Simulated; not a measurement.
# Sc/GaN/Zr: the effect of an inserted layer, part 5 of 6

The clean Sc/GaN/Zr junction against two with a changed interface. The lower electrode is Sc hcp(0001), the upper one Zr hcp(0001); the barrier is GaN zinc blende(111) (whole bilayers). In the first transport cell, after relaxation, the nearest pair of electrode and barrier is Sc–N at 2.04 Å, along the normal, at the lower face and Zr–Ga at 3.14 Å, at a slant, at the upper one. Added layers are forced onto the same net, whatever their own spacing. All share a net of side 3.32 Å, which strains the lower electrode by +0.0 %, the upper one by +2.8 % and the barrier by +3.2 %, against typed lattice constants near PBE's. The first steps treat the bulk electrodes alone.

PBE DFT, plane waves, PAW files (the session's first sound run).

So far, transmission at the Fermi level (a spin, zone mean): step 5 (transmission over a wide range of energy, inserted clean, atomic planes in the …) 0.00104; step 6 (conductance, inserted clean, atomic planes in the barrier 6) 7.5e-4.

**8. The open system: T(E), inserted 1 monolayer of Ti at the left face, gap between the electrodes 12.71 Å**

This step: PBE DFT, plane waves, PAW files; ballistic transmission by layer matching between semi-infinite leads.

System of this step: Sc/1 monolayer of Ti/GaN/Zr. The cell holds 29 atoms: 11 Sc, 1 Ti, 3 N, 3 Ga and 11 Zr. Its edges and angles: a = 3.320 Å, b = 3.320 Å, c = 77.998 Å, α = 90.0°, β = 90.0°, γ = 120.0°. Regions: left electrode, 11 atoms (11 Sc); barrier, 7 atoms (1 Ti, 3 N and 3 Ga); right electrode, 11 atoms (11 Zr). Vacuum lies along c.

A wide window again for the changed junction, to set beside the clean one.

Input file input.yaml:

```yaml
crystal:
  lattice:
    - [3.32, 0.0, 0.0]
    - [-1.66, 2.8752043406, 0.0]
    - [0.0, 0.0, 77.9976152226]
  atoms:
    - { symbol: Sc, position: [0.33333333, 0.66666667, 0.0897463337] }
    - { symbol: Sc, position: [0.0, 0.0, 0.1229720157] }
    - { symbol: Sc, position: [0.33333333, 0.66666667, 0.1561976978] }
    - { symbol: Sc, position: [0.0, 0.0, 0.1894233798] }
    - { symbol: Sc, position: [0.33333333, 0.66666667, 0.2226490619] }
    - { symbol: Sc, position: [0.0, 0.0, 0.2558747439] }
    - { symbol: Sc, position: [0.33333333, 0.66666667, 0.289100426] }
    - { symbol: Sc, position: [0.0, 0.0, 0.322326108] }
    - { symbol: Sc, position: [0.33333333, 0.66666667, 0.3555517901] }
    - { symbol: Sc, position: [0.0, 0.0, 0.3887774721] }
    - { symbol: Sc, position: [0.33333333, 0.66666667, 0.4232982664] }
    - { symbol: Ti, position: [0.66666667, 0.33333333, 0.4540130026] }
    - { symbol: "N", position: [0.66666667, 0.33333333, 0.478604934] }
    - { symbol: Ga, position: [0.0, 0.0, 0.4866403035] }
    - { symbol: "N", position: [0.0, 0.0, 0.5114352475] }
    - { symbol: Ga, position: [0.33333333, 0.66666667, 0.5200665603] }
    - { symbol: "N", position: [0.33333333, 0.66666667, 0.5449010387] }
    - { symbol: Ga, position: [0.66666667, 0.33333333, 0.5545137552] }
    - { symbol: Zr, position: [0.0, 0.0, 0.5862909416] }
    - { symbol: Zr, position: [0.66666667, 0.33333333, 0.617793129] }
    - { symbol: Zr, position: [0.0, 0.0, 0.6502887443] }
    - { symbol: Zr, position: [0.66666667, 0.33333333, 0.6827843595] }
    - { symbol: Zr, position: [0.0, 0.0, 0.7152799748] }
    - { symbol: Zr, position: [0.66666667, 0.33333333, 0.7477755901] }
    - { symbol: Zr, position: [0.0, 0.0, 0.7802712053] }
    - { symbol: Zr, position: [0.66666667, 0.33333333, 0.8127668206] }
    - { symbol: Zr, position: [0.0, 0.0, 0.8452624358] }
    - { symbol: Zr, position: [0.66666667, 0.33333333, 0.8777580511] }
    - { symbol: Zr, position: [0.0, 0.0, 0.9102536663] }
kpoints:
  mp_grid: { grid: [12, 12, 1] }
scf:
  occupations: { method: fermi_dirac, width: 0.1 }
  max_iter: 150
hamiltonian:
  xc: pbe
output:
  transmission:
    kmesh: [12, 12]
    e_range: [-2, 3]
    de: 0.1
    leads: [[4, 6], [23, 25]]
  dos: { projected: true, e_range: [-6, 5], de: 0.05 }
  write_potential: true
  write_density: true
  volumetric_format: npy
  elf: true
```

On the command line:

```console
$ dft run input.yaml --threads 4 --pin off --max-ram 12288MiB --backend cpu --events-out ev --progress --plain --runs-dir out
```

Numbers of over 12 decimals in the logs are rounded to 6 here.

The log of the run:

```text
[...]
Crystal: 29 atoms, lattice volume = 744.540 Å³
Basis set: ecut = 420 eV, 14781 PW (Γ)
Bands: 192, of which v1, the nominal top of the filled ones, is band 160 counted from 1 (159 counted from 0)
Symmetry: 6 space group operations
[...]
k-points: 19 of 144 (time reversal used)
[...]
SCF iter   1: F=—  HF=-84517.560320 eV  |F-HF|=—  |Δ(HF+E_count)|=         —  Δρ=1.07e-2  dr2=2.91e2  ethr=1.77e-3  ⟨swp⟩=9.5  Hψ=16928  notcnv=0
[...]
SCF iter  11: F=-84517.253011 eV  HF=-84517.253012 eV  |F-HF|=5.27e-8  |Δ(HF+E_count)|=   8.16e-9  Δρ=1.09e-6  dr2=6.57e-8  ethr=3.13e-11  ⟨swp⟩=12.3  Hψ=9694  notcnv=0
SCF 1 converged in 11 iterations: F = -84517.253011 eV  dr2 = 6.57e-8
[...]
transmission: 152 of 1520 steps passed
transmission: 304 of 1520 steps passed
[...]
transmission: 1520 of 1520 steps passed
[...]
SCF converged after 11 iterations
Free energy (F): -84517.253011 eV
[...]
Internal energy: -84516.046654 eV  (E = F + TS)
E sigma→0 (E₀):  -84516.649833 eV
Entropy (-TS):   -1.206357 eV (-41.599 meV/atom)
Fermi energy:    8.931463 eV
[...]
--- Band table (eV; the first three rows and the last of 19) ---
  k-point 0: bands = [... 156 lower, 9.4917, 9.5239, 9.5404, 9.5585, 9.5585, 9.5731, 9.5731, 9.6538, ... 28 higher]
  k-point 1: bands = [... 156 lower, 9.3972, 9.4296, 9.4461, 9.4724, 9.5573, 9.5918, 9.5963, 9.6070, ... 28 higher]
  k-point 2: bands = [... 156 lower, 9.1018, 9.1258, 9.1841, 9.2634, 9.3844, 9.4420, 9.4609, 9.5613, ... 28 higher]
  k-point 18: bands = [... 156 lower, 8.5115, 8.5291, 8.5350, 8.5631, 8.6632, 8.7184, 8.8892, 8.9130, ... 28 higher]
--- Transmission ---
  basis      : 85 plane waves across, 80 finite elements along
  points     : 19, standing for a mesh of 12 x 12
[...]
channels       : 1.416667e0 a spin
[...]
slowest decay  : 0.0876 /Å at (0.3333, 0.3333)
[...]
channels       : 7.777778e-1 a spin
[...]
slowest decay  : 0.0807 /Å at (0.2500, 0.1667)
  junction   : crystal 0 to crystal 1, 19.36 to 56.36 Å
    transmission   : 1.118947e-3 a spin
[...]
```

The job ended after 5.4 min (4 threads of Arm Neoverse V2, shared host; peak memory 4.7 GiB; 20 min of CPU time).

Numbers from this step:

| Quantity | Value |
| --- | --- |
| free energy | -84517.2530 eV |
| Fermi energy | 8.931 eV |
| transmission at the Fermi level (a spin, zone mean) | 0.001119 |
| channels of the lower lead | 1.417 |
| channels of the upper lead | 0.7778 |
| potential step in the lower lead | 49.1 meV |
| potential step in the upper lead | 24.9 meV |

One spin. Transmission, zone mean against energy, zero at the Fermi level:

```
energy (eV)  transmission, zone mean
      -2.00                   0.0170
      -1.80                  0.00235
      -1.50                  0.00158
      -1.30                  0.00234
      -1.00                   0.0238
      -0.80                  0.00576
      -0.60                   0.0185
      -0.30                        0
      -0.10                   7.5e-4
       0.00                  0.00112
       0.10                  0.00153
       0.40                  0.00309
       0.60                   0.0116
       0.90                  0.00737
       1.10                   0.0764
       1.30                   0.0406
       1.60                   0.0334
       1.80                  0.00931
       1.90                   0.0246
       2.00                  0.00787
       2.20                    0.100
       2.30                   0.0866
       2.50                   0.0160
       2.80                   0.0244
       3.00                   0.0418
```

One spin. Open channels, zone mean against energy, zero at the Fermi level:

```
energy (eV)  lower lead  upper lead
      -2.00       0.632        1.01
      -1.90       0.632       0.660
      -1.70       0.840       0.576
      -1.60       0.854       0.785
      -1.50       0.812       0.618
      -1.30       0.812       0.910
      -1.20       0.812       0.910
      -1.10       0.854        1.10
      -0.90       0.833        1.69
      -0.80       0.625        1.60
      -0.60       0.521        1.60
      -0.50       0.604        1.27
      -0.40       0.743        0.75
      -0.20        1.15        0.25
      -0.10        1.33       0.625
       0.00        1.42       0.778
       0.20       0.833       0.958
       0.30       0.653        1.25
       0.40       0.486        1.16
       0.60       0.493        1.40
       0.70       0.660        1.40
       0.80       0.660        1.42
       1.00       0.785        1.36
       1.10        1.26        1.11
       1.20        1.26        1.44
       1.40        1.09        1.14
       1.50        1.03        1.22
       1.60       0.812           1
       1.80        1.10        1.03
       1.90        1.20        1.02
       2.10        1.05        1.22
       2.20        1.03        1.05
       2.30       0.993        1.17
       2.50        1.13        1.09
       2.60        1.09        1.09
       2.70        1.09        1.13
       2.90        1.26        1.17
       3.00        1.17        1.26
```

Transmission over k1 and k2. At 0.0000 eV from the Fermi level.

Ten even steps from '_' (0.00 × 1e-3) to '@' (5.25 × 1e-3):
```
________________##%%%%##
##______________##%%__%%
@@________________@@%%%%
##__________________####
________________________
________________________
________________________
######__________________
@@%%%%@@________________
##%%__%%##______________
__##%%%%##______________
____##@@##______##@@##__
```
Columns: k1 (b1) from -0.5 to 0.417; rows upwards: k2 (b2) from -0.5 to 0.417.

Open channels of the lower lead over k1 and k2. At 0.0000 eV from the Fermi level.

Values, 12 rows by 12 columns:
```
2.00 2.00 2.00 2.00 2.00 2.00 2.00 2.00 2.00 2.00 2.00 2.00
2.00 2.00 1.00 1.00 1.00 1.00 1.00 2.00 2.00 2.00 0.00 2.00
2.00 2.00 1.00 1.00 1.00 1.00 1.00 1.00 2.00 2.00 2.00 2.00
2.00 2.00 1.00 1.00 0.00 0.00 0.00 1.00 1.00 2.00 2.00 2.00
2.00 2.00 1.00 1.00 0.00 0.00 0.00 0.00 1.00 1.00 2.00 2.00
2.00 2.00 1.00 1.00 0.00 0.00 0.00 0.00 0.00 1.00 1.00 2.00
2.00 2.00 2.00 1.00 1.00 0.00 0.00 0.00 0.00 1.00 1.00 2.00
2.00 2.00 2.00 2.00 1.00 1.00 0.00 0.00 0.00 1.00 1.00 2.00
2.00 2.00 2.00 2.00 2.00 1.00 1.00 1.00 1.00 1.00 1.00 2.00
2.00 2.00 0.00 2.00 2.00 2.00 1.00 1.00 1.00 1.00 1.00 2.00
2.00 2.00 2.00 2.00 2.00 2.00 2.00 2.00 2.00 2.00 2.00 2.00
2.00 2.00 2.00 2.00 2.00 2.00 2.00 2.00 2.00 2.00 2.00 2.00
```
Columns: k1 (b1) from -0.5 to 0.417; rows upwards: k2 (b2) from -0.5 to 0.417.

Open channels of the upper lead over k1 and k2. At 0.0000 eV from the Fermi level.

Ten even steps from '_' (0.00) to '@' (3.00):
```
________________********
**______________********
**________________******
**______--@@--______****
________@@****@@________
________--**__**--______
__________@@****@@______
******______--@@--______
********________________
**********______________
__********______________
____******______******__
```
Columns: k1 (b1) from -0.5 to 0.417; rows upwards: k2 (b2) from -0.5 to 0.417.

Projected DOS an atom over height of the atomic layer and energy from the Fermi level. Layers: Sc Sc Sc Sc Sc Sc Sc Sc Sc Sc Sc Ti N Ga N Ga N Ga Zr Zr Zr Zr Zr Zr Zr Zr Zr Zr Zr; projections on atoms miss part of the total, and the computed bands can run out at the top of the range; a column is the mean of 2 neighbouring layers, the last of those left over.

Ten even steps from '0' (0.00 states/eV) to '9' (2.42 states/eV), each cell a mean:
```
856556000567769
977785000232238
766665001432236
345545001577776
434333001555567
333334001655444
333334001344443
222223002455564
111112012555555
111111022444443
111111022343332
111111122123221
111111232111111
000001333111110
000001222000000
000000332000000
000000310000000
000000310000000
000000220000000
000000311000000
000000100000000
000000101000000
```
Columns: height of the atomic layer (Å) from 8.3 to 71 (not evenly spaced); rows upwards: energy from the Fermi level (eV) from -6 to 0.35.

Valence density in the ca plane at fractional y = 0.000, with atoms of Sc and Ga and N and Zr within 0.2 Å of it. It is the smooth field of the valence electrons, not physical close to the nuclei.

Values in e/Å³, 5 rows by 16 columns, each cell a mean:
```
 0  1  4  0  0  0  0  0  0  6  2  2  1  0  0  0
 0  0  0  0  0  0  0  0  0  0  0  0  0  0  0  0
 0  0  0  0  0  0  0  0  0  0  0  0  0  0  0  0
 0  0  1  0  0  0  0  0  0  1  0  1  0  0  0  0
 0  2  5  0  0  0  0  0  0 12  4  2  1  0  0  0
```
Columns run along c (16.0 Å, from fractional 0.36 to 0.57 of the cell), rows up along a (3.3 Å). Atoms in or near the plane, at fractional coordinates: Sc at (0.39, 0.00), Ga at (0.49, 0.00), N at (0.51, 0.00).

Electrostatic potential energy in the ca plane at fractional y = 0.000, with atoms of Sc and Ga and N and Zr within 0.2 Å of it. With pseudopotentials it is smooth inside the atoms' cores, unlike the true potential.

Ten even steps from '0' (-35 eV) to '9' (12 eV), each cell a mean:
```
99862001589999999999999874444661028999999999
99985325789999999999999986445887579999999999
89998777899988899998889998778999988999999889
89999989999877789987788999999999877899998788
78999999999876789887778999999999877899988778
89998888999887889988789998888999988899998889
99987556899988899998889987657898889999999999
99973002689999999999999975444773148999999999
99861000589999999999999864444650017999999999
```
Columns run along c (16.0 Å, from fractional 0.36 to 0.57 of the cell; values clipped at the 3rd and 97th percentile), rows up along a (3.3 Å). Atoms in or near the plane, at fractional coordinates: Sc at (0.39, 0.00), Ga at (0.49, 0.00), N at (0.51, 0.00).

ELF in the ca plane at fractional y = 0.000, with atoms of Sc and Ga and N and Zr within 0.2 Å of it. It is the smooth field of the valence electrons, not physical close to the nuclei.

Values, 5 rows by 16 columns, each cell a mean:
```
0.44 0.41 0.58 0.26 0.39 0.41 0.58 0.32 0.19 0.13 0.26 0.68 0.63 0.06 0.09 0.12
0.23 0.23 0.20 0.30 0.12 0.16 0.28 0.12 0.25 0.36 0.18 0.43 0.31 0.21 0.40 0.24
0.19 0.41 0.26 0.38 0.13 0.15 0.18 0.15 0.31 0.53 0.12 0.15 0.19 0.32 0.54 0.26
0.27 0.22 0.32 0.27 0.16 0.20 0.36 0.15 0.22 0.27 0.22 0.59 0.42 0.14 0.30 0.22
0.50 0.45 0.52 0.28 0.48 0.49 0.64 0.39 0.20 0.12 0.25 0.58 0.63 0.06 0.05 0.09
```
Columns run along c (16.0 Å, from fractional 0.36 to 0.57 of the cell), rows up along a (3.3 Å). Atoms in or near the plane, at fractional coordinates: Sc at (0.39, 0.00), Ga at (0.49, 0.00), N at (0.51, 0.00).

At the Fermi level the transmission is 0.0011, as a zone mean for one spin on this coarse mesh. In the worse lead the potential repeats within 49 meV, which the program flags as too much for a lead, so G carries that doubt.

**9. Conductance, inserted 1 monolayer of Ti at the left face, gap between the electrodes 12.71 Å**

The conductance of the changed junction, on the mesh and energies of the first conductance run.

Edit input.yaml of step 8 so:

```diff
@@ -44,10 +44,5 @@
   transmission:
-    kmesh: [12, 12]
-    e_range: [-2, 3]
-    de: 0.1
+    kmesh: [30, 30]
+    e_range: [-0.26, 0.27]
+    de: 0.0375
     leads: [[4, 6], [23, 25]]
-  dos: { projected: true, e_range: [-6, 5], de: 0.05 }
-  write_potential: true
-  write_density: true
-  volumetric_format: npy
-  elf: true
```

The log of the run:

```text
[...]
Crystal: 29 atoms, lattice volume = 744.540 Å³
Basis set: ecut = 420 eV, 14781 PW (Γ)
Bands: 192, of which v1, the nominal top of the filled ones, is band 160 counted from 1 (159 counted from 0)
Symmetry: 6 space group operations
[...]
k-points: 19 of 144 (time reversal used)
[...]
SCF iter   1: F=—  HF=-84517.560320 eV  |F-HF|=—  |Δ(HF+E_count)|=         —  Δρ=1.07e-2  dr2=2.91e2  ethr=1.77e-3  ⟨swp⟩=9.5  Hψ=16928  notcnv=0
[...]
SCF iter  11: F=-84517.253011 eV  HF=-84517.253012 eV  |F-HF|=5.27e-8  |Δ(HF+E_count)|=   8.16e-9  Δρ=1.09e-6  dr2=6.57e-8  ethr=3.13e-11  ⟨swp⟩=12.3  Hψ=9694  notcnv=0
SCF 1 converged in 11 iterations: F = -84517.253011 eV  dr2 = 6.57e-8
[...]
transmission: 664 of 6552 steps passed
transmission: 1312 of 6552 steps passed
[...]
transmission: 6552 of 6552 steps passed
SCF converged after 11 iterations
Free energy (F): -84517.253011 eV
[...]
Internal energy: -84516.046654 eV  (E = F + TS)
E sigma→0 (E₀):  -84516.649833 eV
Entropy (-TS):   -1.206357 eV (-41.599 meV/atom)
Fermi energy:    8.931463 eV
[...]
--- Band table (eV; the first three rows and the last of 19) ---
  k-point 0: bands = [... 156 lower, 9.4917, 9.5239, 9.5404, 9.5585, 9.5585, 9.5731, 9.5731, 9.6538, ... 28 higher]
  k-point 1: bands = [... 156 lower, 9.3972, 9.4296, 9.4461, 9.4724, 9.5573, 9.5918, 9.5963, 9.6070, ... 28 higher]
  k-point 2: bands = [... 156 lower, 9.1018, 9.1258, 9.1841, 9.2634, 9.3844, 9.4420, 9.4609, 9.5613, ... 28 higher]
  k-point 18: bands = [... 156 lower, 8.5115, 8.5291, 8.5350, 8.5631, 8.6632, 8.7184, 8.8892, 8.9130, ... 28 higher]
--- Transmission ---
  basis      : 85 plane waves across, 72 finite elements along
  points     : 91, standing for a mesh of 30 x 30
[...]
filled         : 3.5 meV under the level at which it is neutral
    channels       : 1.433333e0 a spin
[...]
slowest decay  : 0.0292 /Å at (0.3333, 0.3000)
[...]
filled         : 43.6 meV under the level at which it is neutral
    channels       : 6.444444e-1 a spin
[...]
slowest decay  : 0.0138 /Å at (0.0333, 0.0333)
  junction   : crystal 0 to crystal 1, 19.36 to 56.36 Å
    transmission   : 8.963201e-4 a spin
[...]
resistance     : 1.2944e0 Ω µm² beyond half of each lead's own
```

Run time: 9.2 min. Hardware: 4 threads; peak memory 4 GiB.

This step gave:

* transmission at the Fermi level (a spin, zone mean): 8.96e-4
* channels of the lower lead: 1.433
* channels of the upper lead: 0.6444
* junction conductance: 7.72e11 S/m²
* error estimates by source, in the log's order: 2.1, 3.1, 8.7, 56.9, 18.1 %
* resistance-area product beyond the leads: 1.294 Ω um²

One spin. Table of transmission, zone mean by energy, zero at the Fermi level:

```
energy (eV)  transmission, zone mean
     -0.260                   1.7e-4
     -0.223                   3.2e-4
     -0.185                   6.0e-4
     -0.147                   5.7e-4
     -0.110                   7.5e-4
     -0.072                   7.8e-4
     -0.035                   9.1e-4
      0.003                   9.0e-4
      0.040                   9.8e-4
      0.077                  0.00128
      0.115                  0.00173
      0.152                  0.00202
      0.190                  0.00222
      0.228                  0.00362
      0.265                  0.00325
```

One spin. The open channels, zone mean by energy, zero at the Fermi level:

```
energy (eV)  lower lead  upper lead
     -0.260        1.12       0.307
     -0.223        1.15        0.38
     -0.185        1.23       0.447
     -0.147        1.26       0.493
     -0.110        1.32       0.533
     -0.072        1.39       0.587
     -0.035        1.39       0.644
      0.003        1.43       0.644
      0.040        1.43       0.684
      0.077        1.44       0.751
      0.115        1.37       0.771
      0.152        1.09       0.878
      0.190        0.76        1.07
      0.228       0.653        1.09
      0.265       0.584        1.06
```

Transmission over k1 and k2. At 0.0025 eV from the Fermi level.

Values in units of 1e-3, 12 rows by 16 columns, each cell a mean:
```
0.0 0.0 0.0 0.3 1.3 0.4 0.0 0.0 0.0 0.0 1.4 4.4 5.4 4.7 3.0 0.4
0.9 0.0 0.0 0.0 0.0 0.0 0.0 0.0 0.0 0.0 1.4 4.2 3.2 0.9 3.2 3.9
3.3 0.1 0.0 0.0 0.0 0.0 0.0 0.0 0.0 0.0 0.0 2.8 5.4 3.3 3.3 5.7
3.1 0.1 0.0 0.0 0.0 0.0 0.0 0.0 0.0 0.0 0.0 0.2 1.9 3.8 4.1 4.4
0.0 0.0 0.0 0.0 0.0 0.0 0.0 0.0 0.0 0.0 0.0 0.0 0.0 0.0 0.0 0.0
0.0 0.0 0.0 0.0 0.0 0.0 0.0 0.0 0.0 0.0 0.0 0.0 0.0 0.0 0.0 0.0
0.0 0.0 0.0 0.0 0.0 0.0 0.0 0.0 0.0 0.0 0.0 0.0 0.0 0.0 0.0 0.0
1.7 1.6 1.7 0.3 0.0 0.0 0.0 0.0 0.0 0.0 0.0 0.0 0.0 0.0 0.0 0.0
4.9 4.5 4.1 4.7 2.6 0.2 0.0 0.0 0.0 0.0 0.0 0.0 0.0 0.0 0.0 1.7
4.7 4.8 1.1 2.9 4.9 2.2 0.0 0.0 0.0 0.0 0.0 0.0 0.0 0.0 0.0 0.3
0.8 3.4 3.3 3.0 4.1 3.5 0.0 0.0 0.0 0.0 0.0 0.0 0.0 0.0 0.0 0.0
0.0 0.3 2.9 5.0 5.1 3.6 0.0 0.0 0.0 0.0 0.6 2.7 2.9 1.4 0.0 0.0
```
Columns: k1 (b1) from -0.5 to 0.467; rows upwards: k2 (b2) from -0.5 to 0.467.

G = 7.7e11 S/m² (1/G = 1.30 Ω µm²), 1.2 times the clean junction, a change inside the error estimates. The largest error estimate is 57 %, from the leads' potential steps. In the worse lead the potential repeats within 49 meV, which the program flags as too much for a lead, so G carries that doubt.

[end of part 5 of 6]

[Logs are printed without paths, hosts, clocks, repeated set-up lines and the standing remarks that a program may print on its own settings, such as how far it seeks lower states.]

[Hosts, paths, dates, database ids (printed as entryN), source tags and the programs' standing remarks are cut or masked in the printed files.]
